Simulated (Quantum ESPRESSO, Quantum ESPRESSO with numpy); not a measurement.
Entries from a set of simulations; values are calculated unless marked as measured.

```
! title: Carriers in CsH (invented, h-BN type)
! method: DFT LDA, scalar-relativistic, plane waves, PseudoDojo stringent norm-conserving pseudopotentials
! program: Quantum ESPRESSO 7.5 and Quantum ESPRESSO with numpy post-processing
! settings of one run: cutoff 74 Ry, 6×6×4 k-mesh, fixed occupations, SCF threshold 1.00e-11 Ry
! cost: 8 runs, 13 min in all on 4 MPI ranks of Arm Neoverse V2, shared host (the runs of this entry)
! notes: The structure was built from a prototype and need not be the compound’s stable phase. Semilocal functionals usually give gaps that are too small, and light masses that are too light along with them. Spin–orbit coupling is left out, which can shift and split bands of the heavier elements. The structure was built on a prototype and is not known to exist; its stability against other structures was not tested.
! gap: 2.544 eV, indirect
! valence-band maximum: H
! conduction-band minimum: k = (0, 0.34, 0.36)
! electron masses (mₑ): 0.801, 2.27, 6.92
! electron valleys: 12
! hole valleys: 2
! hole masses along [100], from the top branch down (mₑ): 1.9, 1.9
! hole masses along [001], from the top branch down (mₑ): 0.567, 0.567
! Seebeck coefficient at 300 K, n-type 1e19 cm⁻³ (x, y, z): -603, -603, -570 µV/K
! Seebeck coefficient at 300 K, p-type 1e19 cm⁻³ (x, y, z): 450, 450, 460 µV/K
CELL_PARAMETERS angstrom
5.09175 0.00000 0.00000
-2.54587 4.40958 0.00000
0.00000 0.00000 6.07650
ATOMIC_POSITIONS crystal
Cs 0.33333 0.66667 0.25000
Cs 0.66667 0.33333 0.75000
H 0.66667 0.33333 0.25000
H 0.33333 0.66667 0.75000
```

[Launcher and loader lines and one remark on files are left out of these logs.]

[Logs are printed without paths, hosts, clocks, repeated set-up lines and the standing remarks that a program may print on its own settings, such as how far it seeks lower states.]

[Hosts, paths, dates, database ids (printed as entryN), source tags and the programs' standing remarks are cut or masked in the printed files.]
